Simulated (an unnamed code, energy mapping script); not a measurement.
# KCrBr3 in a distorted perovskite structure: exchange couplings from total energies (octahedra turned by 15°)

Wanted: the magnetic order of KCrBr3 in a distorted perovskite structure, its couplings and an estimate of its ordering temperature, by PBEsol+U (3.32 eV).

Calculated with the unnamed code; PBEsol with U = 3.32 eV on Cr d, ortho-atomic projectors; plane waves, U on orthogonalised atomic orbitals unless named otherwise, collinear spin, no spin–orbit coupling.

## 1. The structure

Symmetry: P4/mbm, No. 127, tetragonal system. Conventional cell: a = 7.140 Å, b = 7.140 Å, c = 5.227 Å, α = 90.00°, β = 90.00°, γ = 90.00°. Nearest to K lie 12 Br at 3.20 to 4.13 Å. Nearest to Cr lie 6 Br at 2.61 Å. Br has 2 Cr at 2.61 Å and 4 K at 3.57 Å nearest. Br has 2 Cr at 2.61 Å and 4 K at 3.20 to 4.13 Å nearest. perovskite prototype, lattice guessed from radii. Farther neighbours and most contacts between anions are not listed.

Structure file:

```cif
data_structure
_symmetry_space_group_name_H-M 'P4/mbm'
_symmetry_Int_Tables_number 127
_cell_length_a 7.1403
_cell_length_b 7.1403
_cell_length_c 5.2271
_cell_angle_alpha 90.000
_cell_angle_beta 90.000
_cell_angle_gamma 90.000
_cell_volume 266.50
loop_
_atom_site_label
_atom_site_type_symbol
_atom_site_symmetry_multiplicity
_atom_site_Wyckoff_symbol
_atom_site_fract_x
_atom_site_fract_y
_atom_site_fract_z
_atom_site_occupancy
K1 K 2 c 0.00000 0.50000 0.50000 1
Cr1 Cr 2 a 0.00000 0.00000 0.00000 1
Br1 Br 2 b 0.00000 0.00000 0.50000 1
Br2 Br 4 g 0.31699 0.18301 0.00000 1
```

This cell was built for the study (perovskite prototype, lattice guessed from radii), not taken from an experiment; the compound need not form in this structure.

The parent cell was relaxed beforehand in the unnamed code under PBEsol with U = 3.15 eV on Cr d, ortho-atomic projectors, from parallel moments.

This cell differs from the relaxed one by: octahedra turned by 15°. The bonds from the magnetic cation to the anions keep their length, so the cell shrinks in the plane.

A Hubbard U penalises fractional filling of the shell. It raises the cost of virtual hops to the neighbours, so couplings that rest on such hops usually weaken.

## 2. One set of occupation matrices for all orders

A corrected shell can settle in several orbital fillings. One parallel run, with an occupation width a fifth wider than the orders use, therefore is to supply the occupation matrices. All orders start from them.

input.yaml

```yaml
crystal:
  lattice:
    - [5.0489795099, 5.0489795099, 0.0]
    - [-5.0489795099, 5.0489795099, 0.0]
    - [0.0, 0.0, 5.227088222]
  atoms:
    - { symbol: K, position: [0.0, 0.5, 0.5] }
    - { symbol: K, position: [0.5, 0.0, 0.5] }
    - { symbol: Cr, position: [0.0, 0.0, 0.0], spin: 3.0 }
    - { symbol: Cr, position: [0.5, 0.5, 0.0], spin: 3.0 }
    - { symbol: Br, position: [0.0, 0.0, 0.5] }
    - { symbol: Br, position: [0.5, 0.5, 0.5] }
    - { symbol: Br, position: [0.316987298, 0.183012702, 0.0] }
    - { symbol: Br, position: [0.683012702, 0.816987298, 0.0] }
    - { symbol: Br, position: [0.183012702, 0.683012702, 0.0] }
    - { symbol: Br, position: [0.816987298, 0.316987298, 0.0] }
magnetization:
  spin_polarized: true
kpoints:
  mp_grid: { grid: [5, 5, 7] }
hamiltonian:
  xc: pbesol
  hubbard:
    sites: [{ species: Cr, l: d, u_eff: 3.32 }]
    projectors: ortho-atomic
scf:
  occupations: { method: fermi_dirac, width: 0.06 }
output:
  eigenvalues: true
```

Command:

```sh
$ dft run input.yaml --threads 4 --pin off --max-ram 8192MiB --backend cpu --events-out ev --progress --plain --runs-dir out
```

Numbers of over 12 decimals in the logs are rounded to 6 here.

Output:

```text
Engine: dft, aarch64-unknown-linux-gnu
Pseudopotentials: kind: paw
Pseudopotential: K, paw, valence charge 9, recommended cutoff 420 eV (normal), K.paw
Pseudopotential: Cr, paw, valence charge 14, recommended cutoff 420 eV (normal), Cr.paw
Pseudopotential: Br, paw, valence charge 7, recommended cutoff 420 eV (normal), Br.paw
Functional definition: PBEsol
  exchange = pbesol_x
  correlation = pbesol_c
Crystal: 10 atoms, lattice volume = 266.500 Å³
Basis set: ecut = 420 eV, 5181 PW (Γ)
Bands: 57, of which v1, the nominal top of the filled ones, is band 44 counted from 1 (43 counted from 0)
Symmetry: 16 space group operations
Space group: P4/mbm (ITA 127), of the structure as read, at distance tolerance 6.4e-5 Å
Magnetic group: BNS 127.387 (UNI 1047), of the structure as read, at distance tolerance 6.4e-5 Å
k-points: 24 of 175
Non-local potential: K, projectors of the file, l = 0: 3, l = 1: 2, l = 2: 2
Non-local potential: Cr, projectors of the file, l = 0: 3, l = 1: 2, l = 2: 3, l = 3: 1
Non-local potential: Br, projectors of the file, l = 0: 2, l = 1: 2, l = 2: 2
PAW form: soft (Blöchl's): semilocal exchange-correlation on the pseudo side does not see the compensation charge
PAW frozen core: K, regenerated for the run's functional, and the local potential with it (the file was generated under x = pbe(κ = 0.804, μ = 0.219515), c = pbe(β = 0.066725))
PAW frozen core: Cr, regenerated for the run's functional, and the local potential with it (the file was generated under x = pbe(κ = 0.804, μ = 0.219515), c = pbe(β = 0.066725))
PAW frozen core: Br, regenerated for the run's functional, and the local potential with it (the file was generated under x = pbe(κ = 0.804, μ = 0.219515), c = pbe(β = 0.066725))
PAW one-centre angular grid: K, 110 points (default); XC on 64 Gauss nodes
PAW one-centre angular grid: Cr, 590 points (default); XC on 64 Gauss nodes
PAW one-centre angular grid: Br, 110 points (default); XC on 64 Gauss nodes
Initial density: superposition of atomic densities (chi_scale 0.1, normalization cell, long waves kept (reshape's long-wave potential 0.00 eV rms))
Starting moments: Σ|m| = 6 μB on 2 of 10 sites
Initial wavefunctions: pseudopotential atomic-orbital guess
Functional: x = pbesol(κ = 0.804, μ = 0.123457), c = pbesol(β = 0.046)
SCF iter   1: F=—  HF=-26157.643791 eV  |F-HF|=—  |Δ(HF+E_count)|=         —  Δρ=4.54e-2 (↑4.54e-2 ↓2.08e-2)  dr2=7.87e0  dr2_m=1.71e0  M=8.000 μB ∫|m|=8.733 μB  β_m=1.00  ethr=3.10e-3  ⟨swp⟩=10.6  Hψ=13341  notcnv=0  defer=15
preconditioner: auto → Kerker (q_TF=auto, 2.268 Å⁻¹)  [metal: Δε(μ)=0.045 eV  Ē_g=10.692 eV  σ=0.060 eV  W_gap=0.18  n_scr=46 (ndim 8)  ℏωp=18.8 eV  f_vac=0.000  D(μ)=1.54/eV (n_scr^D=4)]
[...]
Symmetry: 8 space group operations
k-points: 36 of 175
[...]
Starting moments: Σ|m| = 6 μB on 2 of 10 sites; this step starts from the density that it was given
[...]
spin=Collinear: Kerker preconditioning applied to the charge; magnetization (m = ρ↑ − ρ↓) channel mixes plain (no charge-response kernel on spin).
[...]
an SCF along what the orbitals of the run's state read of its open shells (or to have them read: on a GPU, or by another smearing), with 8 of the crystal's symmetry operations given up (36 k-points in place of 24), reached no lower state that the run goes on to. This is no proof of a minimum
[...]
spin=Collinear: Kerker preconditioning applied to the charge; magnetization (m = ρ↑ − ρ↓) channel mixes plain (no charge-response kernel on spin).
[...]
an SCF along what the orbitals of the run's state read of its open shells (or to have them read: on a GPU, or by another smearing), with 8 of the crystal's symmetry operations given up (36 k-points in place of 24), reached no lower state that the run goes on to. This is no proof of a minimum
SCF converged after 16 iterations
Magnetization: 8.0000 μB (48.0000 up, 40.0000 down)
Absolute magnetization: 8.8760 μB (∫|ρ↑−ρ↓|, with the PAW one-centre terms)
Spin contamination: 0.2559 ħ² per cell (⟨S²⟩ above its minimum at these occupations)
Per-site moments (μB) at R_I (Å): [(0.00262647, 1.320381), (0.00262647, 1.320381), (3.703494, 1.078087), (3.703494, 1.078087), (-0.047892, 1.078087), (-0.047892, 1.078087), (-0.060061, 1.078087), (-0.060061, 1.078087), (-0.060061, 1.078087), (-0.060061, 1.078087)]
Free energy (F): -26156.898013 eV
Harris-Foulkes:  -26156.898013 eV  (|F-HF|=2.17e-8)
Internal energy: -26156.879787 eV  (E = F + TS)
E sigma→0 (E₀):  -26156.888900 eV
Entropy (-TS):   -0.018226 eV (-1.823 meV/atom)
Fermi energy:    5.460731 eV
--- Per-component energies (eV) ---
  E_band       = -889.617234
  E_kinetic    = 1996.900683
  E_local      = -7004.230927  (includes V_loc(G=0)·N_el)
  E_nonlocal   = 627.081054
  E_hartree    = 2713.350217
  E_xc         = -2111.697322
  E_vxc        = -1303.184112  (∫ρ·V_xc dr)
  E_hubbard    = 2.457019  (on-site DFT+U / exact-exchange correction)
  E_vhub       = -10.885171  (the Hubbard potential's part of the band-sum identity)
  E_paw        = -17086.507298  (= ΣΔE_a)
  E_vpaw       = -621.992594  (= ΣTr[D̂ρ^β])
  E_aug_tail   = 0.000691  (compensation charges beyond the density's cutoff)
  E_ewald      = -5295.323295
  E_core_change = 1.089391  (= ΣΔE_core)
  E_smearing   = -0.018226  (= −TS)
  E_closure    = 0.000000  (closes the sum)
  Σ components = -26156.898013   (vs F -26156.898013, Δ=0.00e0)
--- Band table (eV; the first three rows and the last of 48) ---
  k-point 0 ↑: bands = [... 40 lower, 3.5122, 3.5220, 3.8027, 3.8027, 3.9275, 3.9275, 4.2868, 4.4364, ... 9 higher]
  k-point 1 ↑: bands = [... 40 lower, 3.4592, 3.5237, 3.7984, 3.7984, 3.9435, 3.9435, 4.5178, 4.7505, ... 9 higher]
  k-point 2 ↑: bands = [... 40 lower, 3.6963, 3.6963, 3.8626, 3.8626, 3.9686, 3.9686, 4.5276, 5.2489, ... 9 higher]
  k-point 23 ↓: bands = [... 40 lower, 8.9911, 9.0952, 9.6636, 9.6696, 9.7142, 9.7213, 9.8200, 9.8927, ... 9 higher]
Occupation matrices written to <dir>
```

The job ended after 2.2 min (4 threads of Arm Neoverse V1, shared host; peak memory 2.8 GiB; 8.7 min of CPU time).

Reading the cycles: dr2 is the Hartree energy of the density residual (eV), the measure of convergence; HF is the Harris–Foulkes estimate of the energy, which meets the free energy F at convergence.

Read from the output:

| Property | Result |
| --- | --- |
| final state | ferromagnetic |
| electrons in the corrected shells | 4.759, 4.759 e |
| largest moment | 3.703 μB |

## 3. Run 1 (parallel; cell A, 10 atoms)

The parallel order is the zero of energy for this cell and mesh.

This run holds the same structure in another cell (a 7.140 → 5.227 Å, c 5.227 → 7.140 Å).

input.yaml

```yaml
crystal:
  lattice:
    - [0.0, 0.0, 5.227088222]
    - [5.0489795099, 5.0489795099, 0.0]
    - [-5.0489795099, 5.0489795099, 0.0]
  atoms:
    - { symbol: K, position: [0.5, 0.0, 0.5] }
    - { symbol: K, position: [0.5, 0.5, 0.0] }
    - { symbol: Cr, position: [0.0, 0.0, 0.0], spin: 3.0 }
    - { symbol: Cr, position: [0.0, 0.5, 0.5], spin: 3.0 }
    - { symbol: Br, position: [0.5, 0.0, 0.0] }
    - { symbol: Br, position: [0.5, 0.5, 0.5] }
    - { symbol: Br, position: [0.0, 0.316987298, 0.183012702] }
    - { symbol: Br, position: [0.0, 0.683012702, 0.816987298] }
    - { symbol: Br, position: [0.0, 0.183012702, 0.683012702] }
    - { symbol: Br, position: [0.0, 0.816987298, 0.316987298] }
magnetization:
  spin_polarized: true
kpoints:
  mp_grid: { grid: [7, 5, 5] }
hamiltonian:
  xc: pbesol
  hubbard:
    sites:
      - { species: Cr, l: d, u_eff: 3.32 }
      - { site: 2, l: d, u_eff: 3.32, starting_ns: [{ spin: up, occupation_matrix: cr3_major }, { spin: down, occupation_matrix: cr3_minor }] }
      - { site: 3, l: d, u_eff: 3.32, starting_ns: [{ spin: up, occupation_matrix: cr4_major }, { spin: down, occupation_matrix: cr4_minor }] }
    projectors: ortho-atomic
    occupation_matrices:
      cr3_major:
        matrix:
          - [0.719, 0.0, 0.0, 0.0, 0.0]
          - [0.0, 0.994, 0.0, 0.0, 0.0]
          - [0.0, 0.0, 0.994, 0.0, 0.0]
          - [0.0, 0.0, 0.0, 0.792, 0.125]
          - [0.0, 0.0, 0.0, 0.125, 0.914]
      cr3_minor:
        matrix:
          - [0.115, 0.0, 0.0, 0.0, 0.0]
          - [0.0, 0.038, 0.0, 0.0, 0.0]
          - [0.0, 0.0, 0.038, 0.0, 0.0]
          - [0.0, 0.0, 0.0, 0.102, -0.032]
          - [0.0, 0.0, 0.0, -0.032, 0.053]
      cr4_major:
        matrix:
          - [0.719, 0.0, 0.0, 0.0, 0.0]
          - [0.0, 0.994, 0.0, 0.0, 0.0]
          - [0.0, 0.0, 0.994, 0.0, 0.0]
          - [0.0, 0.0, 0.0, 0.792, -0.125]
          - [0.0, 0.0, 0.0, -0.125, 0.914]
      cr4_minor:
        matrix:
          - [0.115, 0.0, 0.0, 0.0, 0.0]
          - [0.0, 0.038, 0.0, 0.0, 0.0]
          - [0.0, 0.0, 0.038, 0.0, 0.0]
          - [0.0, 0.0, 0.0, 0.102, 0.032]
          - [0.0, 0.0, 0.0, 0.032, 0.053]
scf:
  occupations: { method: fermi_dirac, width: 0.05 }
output:
  eigenvalues: true
```

Output:

```text
[...]
Crystal: 10 atoms, lattice volume = 266.500 Å³
Basis set: ecut = 420 eV, 5181 PW (Γ)
Bands: 57, of which v1, the nominal top of the filled ones, is band 44 counted from 1 (43 counted from 0)
Symmetry: 16 space group operations
[...]
k-points: 24 of 175
[...]
Starting moments: Σ|m| = 6 μB on 2 of 10 sites
[...]
SCF iter   1: F=—  HF=-26158.165068 eV  |F-HF|=—  |Δ(HF+E_count)|=         —  Δρ=4.36e-2 (↑4.36e-2 ↓2.14e-2)  dr2=6.93e0  dr2_m=1.71e0  M=8.000 μB ∫|m|=8.740 μB  β_m=1.00  ethr=3.10e-3  ⟨swp⟩=10.9  Hψ=13556  notcnv=0  defer=13
[...]
SCF iter   7: F=—  HF=-26156.877317 eV  |F-HF|=—  |Δ(HF+E_count)|=   2.38e-2  Δρ=3.76e-4 (↑3.76e-4 ↓3.34e-4)  dr2=1.75e-3  dr2_m=1.40e-5  M=8.000 μB ∫|m|=8.882 μB  β_m=0.30  ethr=1.09e-5  ⟨swp⟩=2.0  Hψ=4693  notcnv=0  defer=194
[...]
spin-set hold released at iteration 7 (site moments contracting): the magnetisation degrees of freedom join the quasi-Newton model from the next iteration; the mixer history was flushed
SCF iter   8: F=—  HF=-26156.885971 eV  |F-HF|=—  |Δ(HF+E_count)|=   8.65e-3  Δρ=2.86e-4 (↑2.86e-4 ↓2.70e-4)  dr2=1.27e-3  dr2_m=6.32e-6  M=8.000 μB ∫|m|=8.885 μB  β_m=0.65  ethr=1.99e-6  ⟨swp⟩=1.5  Hψ=2925  notcnv=0  defer=194
[...]
SCF iter  14: F=-26156.895247 eV  HF=-26156.895247 eV  |F-HF|=1.21e-8  |Δ(HF+E_count)|=   1.13e-7  Δρ=2.73e-6 (↑2.73e-6 ↓1.61e-6)  dr2=7.03e-8  dr2_m=1.53e-9  M=8.000 μB ∫|m|=8.889 μB  ethr=1.14e-10  ⟨swp⟩=13.7  Hψ=10209  notcnv=0
SCF 1 converged in 14 iterations: F = -26156.895247 eV  dr2 = 7.03e-8
[...]
SCF converged after 14 iterations
Magnetization: 8.0000 μB (48.0000 up, 40.0000 down)
Absolute magnetization: 8.8766 μB (∫|ρ↑−ρ↓|, with the PAW one-centre terms)
[...]
Per-site moments (μB) at R_I (Å): [(0.00263029, 1.320381), (0.00263029, 1.320381), (3.703573, 1.078087), (3.703573, 1.078087), (-0.047974, 1.078087), (-0.047974, 1.078087), (-0.060080, 1.078087), (-0.060080, 1.078087), (-0.060080, 1.078087), (-0.060080, 1.078087)]
Free energy (F): -26156.895247 eV
[...]
Internal energy: -26156.882753 eV  (E = F + TS)
E sigma→0 (E₀):  -26156.889000 eV
Entropy (-TS):   -0.012494 eV (-1.249 meV/atom)
Fermi energy:    5.462117 eV
[...]
--- Specified on-site occupations, and those of the state reported ---
  electrons in the specified blocks: 9.5180 specified, 9.5178 found
  site 2 (l=d) ↑: largest change of an orbital's occupation 0.0012; electrons 4.4130 specified, 4.4130 found; spectral distance 0.0014
[...]
site 3 (l=d) ↓: largest change of an orbital's occupation 0.0007; electrons 0.3460 specified, 0.3459 found; spectral distance 0.0011
[...]
--- Band table (eV; the first three rows and the last of 48) ---
  k-point 0 ↑: bands = [... 40 lower, 3.5129, 3.5218, 3.8028, 3.8028, 3.9274, 3.9274, 4.2894, 4.4390, ... 9 higher]
  k-point 1 ↑: bands = [... 40 lower, 3.3655, 3.5760, 3.6186, 3.8813, 3.8993, 3.8993, 4.3519, 4.4310, ... 9 higher]
  k-point 2 ↑: bands = [... 40 lower, 3.5237, 3.6883, 3.7518, 3.7816, 3.8186, 3.9039, 4.3891, 4.4105, ... 9 higher]
  k-point 23 ↓: bands = [... 40 lower, 8.9918, 9.0959, 9.6637, 9.6696, 9.7158, 9.7230, 9.8200, 9.8928, ... 9 higher]
Occupation matrices written to <dir>
```

Run time: 19 s. Hardware: 4 threads; peak memory 1.1 GiB; 67 s of CPU time.

Spin moment in the sphere by atom:

```
atom  spin moment in the sphere (μB)
  K1                            0.00
  K2                            0.00
 Cr3                            3.70
 Cr4                            3.70
 Br5                           -0.05
 Br6                           -0.05
 Br7                           -0.06
 Br8                           -0.06
 Br9                           -0.06
Br10                           -0.06
```

The run ends ferromagnetic.

[end of part 1 of 2]

[Logs and program files are shortened in this print: banners, set-up blocks, solver, clock and traceback lines can be left out without a mark of their own.]

[Logs are printed without paths, hosts, clocks, repeated set-up lines and the standing remarks that a program may print on its own settings, such as how far it seeks lower states.]

[Hosts, paths, dates, database ids (printed as entryN), source tags and the programs' standing remarks are cut or masked in the printed files.]

[Where a cell is said to come from a database of computed structures, the database is the Materials Project.]
